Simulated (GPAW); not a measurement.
## C/Ta(110): dipole along the normal against field, fitted and tested on a withheld row

System: C/Ta(110), 4 Ta and 1 C in the cell. Cell as run: a = 2.867, b = 2.867, c = 23.482 Å, angles 90.0, 90.0, 70.5°, 5 atoms. From the study “C/Ta(110) in an electric field”.

Method: GPAW, PAW setups; slab in vacuum, relaxation; induced dipole against applied field (GPAW 26.7.0). Settings shared by all rows: cutoff 500 eV. The in-plane lattice was kept as typed, which isn't the functional's own and leaves some strain; spin-orbit coupling and temperature are left out.

The table, with one value held back:

| field (V/Å) | dipole along the normal (e·Å) |
| --- | --- |
| -0.2 | -0.1947 |
| -0.1 | -0.1431 |
| -0.05 | -0.1172 |
| 0 | -0.0915 |
| 0.05 | -0.0655 |
| 0.1 | -0.0396 |
| 0.2 | ? |
| 0.3 | 0.0642 |

Q: Choose a law, fit it, and give the withheld dipole along the normal (field = 0.2 V/Å).

**Law.** In a weak field the induced dipole is proportional to the field, so the points should lie on a straight line whose intercept is the permanent dipole. In symbols, p = c0 + c1 F, with dipole along the normal in e·Å.

**Fit.** Least squares on 7 rows: the means are 0.0142857 for F and -0.0839143 for the value; the sums about the means are Sxx = 0.153571 and Sxy = 0.0795264. So c1 = Sxy/Sxx = 0.517847 and c0 = -0.0839143 − c1 × 0.0142857 = -0.091312.

| field (V/Å) | computed | fit | computed − fit |
| --- | --- | --- | --- |
| -0.2 | -0.1947 | -0.19488 | 0.00018 |
| -0.1 | -0.1431 | -0.14310 | 0.00000 |
| -0.05 | -0.1172 | -0.11720 | 0.00000 |
| 0 | -0.0915 | -0.09131 | -0.00019 |
| 0.05 | -0.0655 | -0.06542 | -0.00008 |
| 0.1 | -0.0396 | -0.03953 | -0.00007 |
| 0.3 | 0.0642 | 0.06404 | 0.00016 |

The slope, 0.518 e Å²/V, is the response of the cell; times 14.40 eV Å it is a polarisability volume α of 7.46 Å³. Over the cell's area of 7.747 Å², 4πα/A = 12.1 Å, which in a slab model is d (1 − 1/ε).

**Prediction.** At field = 0.2 V/Å the law predicts 0.01226 e·Å. The computed value is 0.0123 e·Å, within one unit of its last digit of the prediction. The row lies between fitted rows, so this is an interpolation. The miss is of the size of the rounding of the printed values.

Measured cost of this study's runs, whether or not they are used above (GPAW, whole script, PBE, Ta4C, 5 atoms, k-mesh 12×12, cutoff 500 eV): 8 runs, 3.1 to 5 min each, on 1 thread of Intel Xeon Platinum 8375C at 2.90GHz (Ice Lake), shared host.

[Hosts, paths, dates, database ids (printed as entryN), source tags and the programs' standing remarks are cut or masked in the printed files.]
